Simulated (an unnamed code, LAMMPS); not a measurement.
# Glassy 65SiO2-8Al2O3-28SrO (mol %) (115 atoms) in motion, part 3 of 3

Wanted: a short trajectory of glassy 65SiO2-8Al2O3-28SrO (mol %) (115 atoms) with its pair distributions.

unnamed code; Kohn-Sham DFT, PBE, PAW (set soft_2), plane waves.

The cell: 26 Si, 6 Al, 11 Sr and 72 O. The quench rate of 20 K/ps is many orders above laboratory rates. The network of bonds at the start is that of the classical potential that made the cell. Only the Γ point is sampled, in a cell whose shortest periodic width is 12 Å.

So far, density (g/cm³): step 4 (structure statistics late in the run) 3.07.

## 5. Single point at the last frame

The last frame is solved once more, with the analyses that the dynamics left out.

File input.yaml:

```yaml
crystal:
  lattice:
    - [11.76629, 0.0, 0.0]
    - [0.0, 11.76629, 0.0]
    - [0.0, 0.0, 11.76629]
  atoms:
    - { symbol: Si, position: [0.38317, 0.84745, 0.31777] }
    - { symbol: Si, position: [0.01652, 0.71361, 0.91653] }
    - { symbol: Si, position: [0.3737, 0.25184, 0.25096] }
    - { symbol: Si, position: [0.54259, 0.44417, 0.54969] }
    - { symbol: Si, position: [0.15113, 0.51875, 0.03888] }
    - { symbol: Si, position: [0.77802, 0.40777, 0.45906] }
    - { symbol: Si, position: [0.11058, 0.82863, 0.27777] }
    - { symbol: Si, position: [0.93182, 0.60412, 0.55028] }
    - { symbol: Si, position: [0.71887, 0.5868, 0.26456] }
    - { symbol: Si, position: [0.27801, 0.13752, 0.47615] }
    - { symbol: Si, position: [0.76731, 0.63874, 0.88447] }
    - { symbol: Si, position: [0.02356, 0.07382, 0.88974] }
    - { symbol: Si, position: [0.5642, 0.68663, 0.44912] }
    - { symbol: Si, position: [0.2787, 0.9603, 0.86064] }
    - { symbol: Si, position: [0.27285, 0.51136, 0.27502] }
    - { symbol: Si, position: [0.72809, 0.97649, 0.22587] }
    - { symbol: Si, position: [0.47585, 0.55533, 0.12509] }
    - { symbol: Si, position: [0.07193, 0.96015, 0.50673] }
    - { symbol: Si, position: [0.62135, 0.7681, 0.70722] }
    - { symbol: Si, position: [0.30723, 0.34287, 0.59943] }
    - { symbol: Si, position: [0.15227, 0.79362, 0.69321] }
    - { symbol: Si, position: [0.95777, 0.6089, 0.27532] }
    - { symbol: Si, position: [0.99998, 0.36143, 0.16651] }
    - { symbol: Si, position: [0.51858, 0.34533, 0.9717] }
    - { symbol: Si, position: [0.68341, 0.83488, 0.03906] }
    - { symbol: Si, position: [0.68727, 0.18795, 0.72832] }
    - { symbol: Al, position: [0.77231, 0.96397, 0.83717] }
    - { symbol: Al, position: [0.42763, 0.18253, 0.76904] }
    - { symbol: Al, position: [0.19097, 0.56509, 0.54333] }
    - { symbol: Al, position: [0.43207, 0.80923, 0.04016] }
    - { symbol: Al, position: [0.66328, 0.45948, 0.77783] }
    - { symbol: Al, position: [0.95729, 0.94076, 0.08564] }
    - { symbol: Sr, position: [0.55616, 0.10888, 0.43994] }
    - { symbol: Sr, position: [0.80944, 0.90713, 0.53859] }
    - { symbol: Sr, position: [0.53062, 0.09114, 0.02303] }
    - { symbol: Sr, position: [0.17825, 0.09515, 0.14641] }
    - { symbol: Sr, position: [0.94516, 0.21353, 0.62474] }
    - { symbol: Sr, position: [0.92201, 0.145, 0.31562] }
    - { symbol: Sr, position: [0.39523, 0.89624, 0.60816] }
    - { symbol: Sr, position: [0.82308, 0.29181, 0.9427] }
    - { symbol: Sr, position: [0.66745, 0.29718, 0.20889] }
    - { symbol: Sr, position: [0.22503, 0.30219, 0.89839] }
    - { symbol: Sr, position: [0.39339, 0.58294, 0.8168] }
    - { symbol: O, position: [0.85173, 0.29656, 0.43027] }
    - { symbol: O, position: [0.49727, 0.26437, 0.30648] }
    - { symbol: O, position: [0.83649, 0.63465, 0.2103] }
    - { symbol: O, position: [0.16432, 0.04197, 0.88242] }
    - { symbol: O, position: [0.37686, 0.04802, 0.81521] }
    - { symbol: O, position: [0.5595, 0.49499, 0.67565] }
    - { symbol: O, position: [0.99594, 0.07325, 0.02591] }
    - { symbol: O, position: [0.66986, 0.6782, 0.35828] }
    - { symbol: O, position: [0.06805, 0.61717, 0.00209] }
    - { symbol: O, position: [0.43519, 0.24879, 0.90977] }
    - { symbol: O, position: [0.76463, 0.49868, 0.88924] }
    - { symbol: O, position: [0.42478, 0.95055, 0.39416] }
    - { symbol: O, position: [0.72438, 0.31979, 0.76256] }
    - { symbol: O, position: [0.0443, 0.71211, 0.22919] }
    - { symbol: O, position: [0.92286, 0.00436, 0.82475] }
    - { symbol: O, position: [0.65744, 0.09081, 0.1821] }
    - { symbol: O, position: [0.86226, 0.97687, 0.19247] }
    - { symbol: O, position: [0.69459, 0.88946, 0.72872] }
    - { symbol: O, position: [0.24281, 0.82396, 0.31432] }
    - { symbol: O, position: [0.77242, 0.13249, 0.63286] }
    - { symbol: O, position: [0.3293, 0.28138, 0.72065] }
    - { symbol: O, position: [0.10744, 0.73792, 0.81194] }
    - { symbol: O, position: [0.45902, 0.42523, 0.07484] }
    - { symbol: O, position: [0.73646, 0.47074, 0.33905] }
    - { symbol: O, position: [0.77098, 0.92363, 0.98199] }
    - { symbol: O, position: [0.30033, 0.37182, 0.26671] }
    - { symbol: O, position: [0.05247, 0.55234, 0.5781] }
    - { symbol: O, position: [0.96741, 0.04477, 0.51204] }
    - { symbol: O, position: [0.05329, 0.87508, 0.39579] }
    - { symbol: O, position: [0.55616, 0.86797, 0.99374] }
    - { symbol: O, position: [0.06836, 0.39756, 0.05032] }
    - { symbol: O, position: [0.5464, 0.44416, 0.87886] }
    - { symbol: O, position: [0.0703, 0.25011, 0.21824] }
    - { symbol: O, position: [0.55322, 0.17952, 0.7013] }
    - { symbol: O, position: [0.06777, 0.88395, 0.62328] }
    [... 31 atom lines left out ...]
    - { symbol: O, position: [0.32332, 0.88463, 0.9634] }
    - { symbol: O, position: [0.24645, 0.49309, 0.94259] }
    - { symbol: O, position: [0.38883, 0.10662, 0.55254] }
    - { symbol: O, position: [0.67768, 0.65783, 0.77759] }
    - { symbol: O, position: [0.72644, 0.99235, 0.37029] }
    - { symbol: O, position: [0.4028, 0.56462, 0.24299] }
kpoints:
  mp_grid: { grid: [1, 1, 1] }
hamiltonian:
  xc: pbe
scf:
  occupations: { method: gaussian, width: 0.025 }
output:
  forces: true
  stress: true
  populations: true
  dos:
    method: { smearing: { sigma: 0.15 } }
    de: 0.1
    projected: { site_lists: { Al: [Al], O: [O], Si: [Si], Sr: [Sr] } }
  eigenvalues: true
  write_density: true
  write_potential: true
  volumetric_format: npy
```

Run with:

```bash
$ dft run input.yaml --threads 4 --pin off --max-ram 8192MiB --backend cpu --events-out ev --progress --plain --runs-dir out
```

Numbers of over 12 decimals in the logs are rounded to 6 here.

What it wrote:

```text
[...]
Crystal: 115 atoms, lattice volume = 1628.991 Å³
Basis set: ecut = 420 eV, 31799 PW (Γ), exchange–correlation on 160×160×160 points (8 copies of the dense FFT grid, shifted against one another)
Bands: 447, of which v1, the nominal top of the filled ones, is band 332 counted from 1 (331 counted from 0)
Symmetry: 1 space group operations
[...]
k-points: 1
[...]
SCF iter   1: F=—  HF=-99739.925183 eV  |F-HF|=—  |Δ(HF+E_count)|=         —  Δρ=1.76e-3  dr2=5.50e-2  ethr=1.77e-3  ⟨swp⟩=7.0  Hψ=2298  notcnv=0  defer=106
[...]
SCF iter   9: F=-99739.950693 eV  HF=-99739.950693 eV  |F-HF|=2.53e-8  |Δ(HF+E_count)|=   4.29e-9  Δρ=1.30e-6  dr2=2.94e-8  ethr=1.51e-11  ⟨swp⟩=19.0  Hψ=4495  notcnv=0
SCF 1 converged in 9 iterations: F = -99739.950693 eV  dr2 = 2.94e-8
[...]
SCF converged after 9 iterations
Free energy (F): -99739.950693 eV
[...]
Internal energy: -99739.950693 eV  (E = F + TS)
E sigma→0 (E₀):  -99739.950693 eV
Fermi energy:    6.317588 eV
[...]
--- Forces (eV/Å), atoms counted from 1 ---
  atom   1  Si     0.81072832    -0.36474758    -1.72435458
  atom   2  Si     0.03689022     2.01953820     1.75596721
  atom   3  Si    -1.16020847     0.32166794     1.24866140
  atom   4  Si    -0.40013936     0.90062172     0.38484945
  atom   5  Si     0.23603985    -1.55054438    -0.88625967
  atom   6  Si     0.13148206     0.98590236     1.27180697
  atom   7  Si    -0.97637059     0.21530071    -0.92452850
  atom   8  Si    -2.06438082     0.78436781    -2.04669126
  atom   9  Si    -1.86547056     0.93554592     0.13321920
  atom  10  Si     1.48368116    -0.62839482    -0.60494717
  atom  11  Si     0.05210503    -0.66399256     1.10008136
  atom  12  Si    -1.20104981     0.72145782    -0.53548316
  atom  13  Si    -0.09851609    -0.43687273    -1.04261968
  atom  14  Si     0.00322550     0.49455834    -0.79047210
[...]
atom 114  O      0.03889866    -0.37991343    -1.41637136
  atom 115  O     -0.46136700     0.28971106    -0.29384779
  max |Σ_I F_I| component: 1.29e-4 eV/Å
--- Stress (GPa, compression-positive) ---
        1.159778       0.200551      -1.041624
        0.200552      -1.930584      -1.029096
       -1.041620      -1.029094      -0.056631
  P = ⅓ Tr σ = -0.2758 GPa (-2.758 kbar)
--- Band table (eV) ---
[...]
--- Löwdin populations: 115 sites ---
  site symbol       q [e]
     0     Si      2.3373
     1     Si      2.2323
     2     Si      2.4050
[...]
114      O      6.7723
  spilling = 0.013024 (of n_electrons = 664.000000)
```

The job ended after 52 s (4 threads of AMD EPYC 7R43, shared host; peak memory 2.3 GiB; 3.2 min of CPU time).

The run gave:

| Quantity | Value |
| --- | --- |
| free energy | -99739.9507 eV |
| free energy per atom | -867.3039 eV/atom |
| SCF cycles | 9 |
| pressure | -0.2758 GPa |
| r.m.s. force component | 0.7728 eV/Å |
| longest force | 3.362 eV/Å |
| Fermi energy | 6.318 eV |
| gap (highest filled to lowest empty level) | 3.322 eV |
| spilling of the projection | 0.01302 |

Neighbours are counted within 2.12 Å (O-Si), 3.05 Å (O-Sr), 2.19 Å (O-Al), the cutoffs taken from the dynamics.

Length of the force by element and coordination:

```
element  coordination  atoms  mean length of the force (eV/Å)  spread  least   most
     Al           all      6                             1.49   0.391  0.782   2.12
      O           all     72                            0.975   0.489  0.203   2.49
      O             2     37                            0.995   0.472  0.244   2.03
      O             3     27                            0.907   0.546  0.203   2.49
      O             4      8                             1.11   0.288  0.617   1.52
     Si           all     26                             1.85   0.606  0.917   3.36
     Sr           all     11                            0.761   0.299  0.215   1.19
     Sr             4      2                            0.575  0.0425  0.532  0.617
     Sr             5      3                            0.877   0.129  0.705   1.01
     Sr             6      6                            0.765   0.369  0.215   1.19
```

Löwdin charges by element and coordination (they lack the spilled electrons, 0.075 e an atom on average):

```
element  coordination  atoms  mean charge (e)  spread   least    most
     Al           all      6             1.31  0.0357    1.26    1.38
      O           all     72           -0.873  0.0915   -1.06  -0.758
      O             2     37           -0.806  0.0389  -0.966  -0.758
      O             3     27           -0.930  0.0711   -1.04  -0.828
      O             4      8           -0.984  0.0849   -1.06  -0.817
     Si           all     26             1.68  0.0569    1.59    1.77
     Sr           all     11             1.81  0.0148    1.78    1.83
     Sr             4      2             1.79  0.0106    1.78    1.80
     Sr             5      3             1.81  0.0186    1.78    1.82
     Sr             6      6             1.81  0.0099    1.80    1.83
```

Density of states as counts of states in windows of 1 eV (from the Fermi level), total and the larger projections:

```
from (eV)  to (eV)  total   O p  Si p  Sr p
      -18      -17   21.9   0.3   0.3  18.8
      -17      -16   44.7   1.0   0.4  39.7
      -16      -15    1.4   0.0   0.0   1.1
      -15      -12    0.0   0.0   0.0   0.0
      -12      -11    6.5   4.3   0.3   0.0
      -11      -10   15.1  10.1   1.0   0.0
      -10       -9   15.2  10.6   1.4   0.0
       -9       -8   28.3  21.0   3.9   0.0
       -8       -7   32.4  24.8   4.7   0.1
       -7       -6   42.3  33.6   4.5   0.1
       -6       -5   71.4  61.3   4.1   0.3
       -5       -4   82.7  75.8   2.3   0.3
       -4       -3   90.1  84.9   1.5   0.3
       -3       -2   40.7  39.0   0.5   0.1
       -2       -1    7.2   6.8   0.2   0.0
       -1        1    0.0   0.0   0.0   0.0
        1        2    2.0   0.0   0.0   0.0
        2        3    5.3   0.4   0.3   0.0
        3        4   23.1   1.8   2.6   0.0
        4        5   45.1   3.0   6.5   0.0
```

Between -26 and -18 eV lie 142 more states.

The levels nearest the highest filled one (over half full), pooled over k-points and spins:

```
level less the highest filled one (eV)  occupation
                                -0.491           2
                                -0.472           2
                                -0.285           2
                                -0.147           2
                               -0.0601           2
                                     0           2
                                  3.32           0
                                  4.40           0
                                  4.58           0
                                  4.67           0
                                  4.78           0
                                  4.92           0
```

Electrostatic potential energy in the ab plane at fractional z = 0.026, with atoms of Si and Al and Sr and O within 0.2 Å of it. With pseudopotentials it is smooth inside the atoms' cores, unlike the true potential.

Values in eV, 13 rows by 16 columns, each cell a mean:
```
  1   9   9   9  10   9   8   7   6   6   6   4  -7   6  -1  -9
 -3  10  11  11   9   2  -3  -4 -14 -18 -21 -25  -7   8   5  -9
-12  10  11  11  10   2  -8  -6  -2   0 -24 -28   1  10  10 -13
  7   9  10  10  10   7  -4 -14   6   9   1 -21   4  10  10   8
 -5 -18   6   8  10  10  -7 -31   3  11  10   4   9  10  10   9
  1 -20 -25  -8   8  10   7   3   6   9  11  11  10  10  10  10
  8 -11 -35 -14   8  10   8   4   6   9  10  11  10  10  10  10
 -7 -25   0   5   9  10   7 -12  -4   5   9   9   8   8   8   9
  4  -2   7   6   6   9   8  -6 -22  -6  -3   7   2  -1   5   8
 10   9   7   5   6   9  10   5   1 -14 -26   5   1  -3   4   9
 10   8   6   5   7  10   9   3  -7   0   7   9   7   6   8  10
-16   7   5   4   7   9   6 -18 -39 -27   4   9  10  10  10 -11
-13   7   7   6   7   9   7  -6 -24 -12   6  10  11  10   7 -11
```
Columns run along a (11.8 Å; values clipped at the 3rd and 97th percentile), rows up along b (11.8 Å). Atoms in or near the plane, at fractional coordinates: Si at (0.15, 0.52), Si at (0.68, 0.83), Al at (0.43, 0.81), Sr at (0.53, 0.09), O at (0.00, 0.07), O at (0.63, 0.28), O at (0.45, 0.66).

Valence density in the ab plane at fractional z = 0.026, with atoms of Si and Al and Sr and O within 0.2 Å of it. It is the smooth field of the valence electrons, not physical close to the nuclei.

Ten steps, logarithmic in the rise over the least value, from '0' (0.0 e/Å³) to '9' (5.7 e/Å³), each cell a mean:
```
321100001122110122322123565422223
321000002344321235554335787532223
642100012466532357886435676422356
974100002355432357886423444212479
974100000123211245554434432112479
643100000011223333223467642101246
332210000001357753112578853100123
356531000001479985212467752100012
589853100001479985211234421000012
589864221101246653100011110000002
356653333211123332100000000000001
134422454321123332100000000000000
245543444321135653210000000000001
578864332211247775311000000000012
589863211000246765332210001111113
467642110000123444455542123332112
123211111000012233579974234543211
000000000001112223579984234443100
000000000111222222357753112221100
211000000112222245543321000000112
653111110011112578764100000001246
985211110000013687875200000001479
985211110000002578874200000002479
753110000000001356542111222111356
```
Columns run along a (11.8 Å), rows up along b (11.8 Å). Atoms in or near the plane, at fractional coordinates: Si at (0.15, 0.52), Si at (0.68, 0.83), Al at (0.43, 0.81), Sr at (0.53, 0.09), O at (0.00, 0.07), O at (0.63, 0.28), O at (0.45, 0.66).

Mean Löwdin charges: Al +1.31, O -0.87, Si +1.68, Sr +1.81 e (they miss 1.3 % of the electrons, so they add up to more than the cell's charge).

Local excerpt of 10 atoms (numbers count through the whole input) about Al32, one of the 6 Al atoms; x, y, z are measured from there.

```
atom      x      y      z  distance (Å)  bonds  Löwdin charge (e)     Fx     Fy  Fz (eV/Å)
Al32   0.00   0.00   0.00          0.00      4               1.29   0.53  -1.29      -0.41
 O60  -1.12   0.42   1.26          1.74      3              -0.90  -0.03   0.24       0.33
O107   0.40  -1.40  -0.99          1.76      2              -0.83   0.13  -0.54      -1.23
 O50   0.45   1.56  -0.70          1.77      3              -0.90   0.29  -0.25       0.18
O104   1.49  -0.16   1.09          1.85      3              -0.92   0.24  -0.97       1.23
 O68  -2.19  -0.20  -1.22          2.52      2              -0.82   0.43   0.14      -0.39
Si12   0.78   1.57  -2.31          2.89      4               1.61  -1.20   0.72      -0.54
 Si7   1.80  -1.32   2.26          3.18      4               1.73  -0.98   0.22      -0.92
 O58  -0.41   0.75  -3.07          3.19      2              -0.84   0.11  -0.91      -0.67
Si16  -2.70   0.42   1.65          3.19      4               1.59  -1.14   0.79       2.15
```

The column of bonds counts only the pairs O-Si within 2.12 Å, O-Sr within 3.05 Å, O-Al within 2.19 Å; other neighbours, such as metal atoms beside each other in a compound, aren't counted, and periodic images can show an atom twice.

## 6. Summary of results

```
mean temperature, second half                    : 398.2 K
temperature swing, second half                   : 25.39 K
free energy per atom                             : -867.3039 eV/atom
pressure                                         : -0.2758 GPa
r.m.s. force component                           : 0.7728 eV/Å
gap (highest filled to lowest empty level) : 3.322 eV
wall time of the 2 DFT runs                      : 44 min
```

Over the second half of 130 fs the temperature averages 398 K with swings of 25 K r.m.s. The mean temperature of 398 K lies well off the 300 K of the input, so the thermostat hasn't yet brought the run to equilibrium. The count of bonds goes from 184 in the first frame to 187 in the last, by one set of cutoffs: 5 pairs passed out of them and 8 came within. The run spans 0.13 ps, too short for its means to be equilibrium values. By these cutoffs all Al atoms have 4, 51 % of O atoms have 2, all Si atoms have 4 and 55 % of Sr atoms have 6 bonded neighbours. 78 % of the oxygens bridge two formers (Si and Al) and 22 % are non-bridging.

The highest filled and lowest empty levels differ by 3.32 eV (at Γ alone); a semilocal functional tends to put such gaps too low. In a disordered cell it changes from sample to sample, and tail or defect levels can set it.

Caveats: The network of bonds at the start is that of the classical potential that made the cell; in DFT 5 of its 184 bonded pairs passed out of the cutoffs and 8 came within them. The stress is far from hydrostatic: its diagonal is 1.2, -1.9, -0.1 GPa, compression counted positive. The pressure of a single frame lacks the kinetic term, about 0.39 GPa here.

[Logs are printed without paths, hosts, clocks, repeated set-up lines and the standing remarks that a program may print on its own settings, such as how far it seeks lower states.]

[Hosts, paths, dates, database ids (printed as entryN), source tags and the programs' standing remarks are cut or masked in the printed files.]
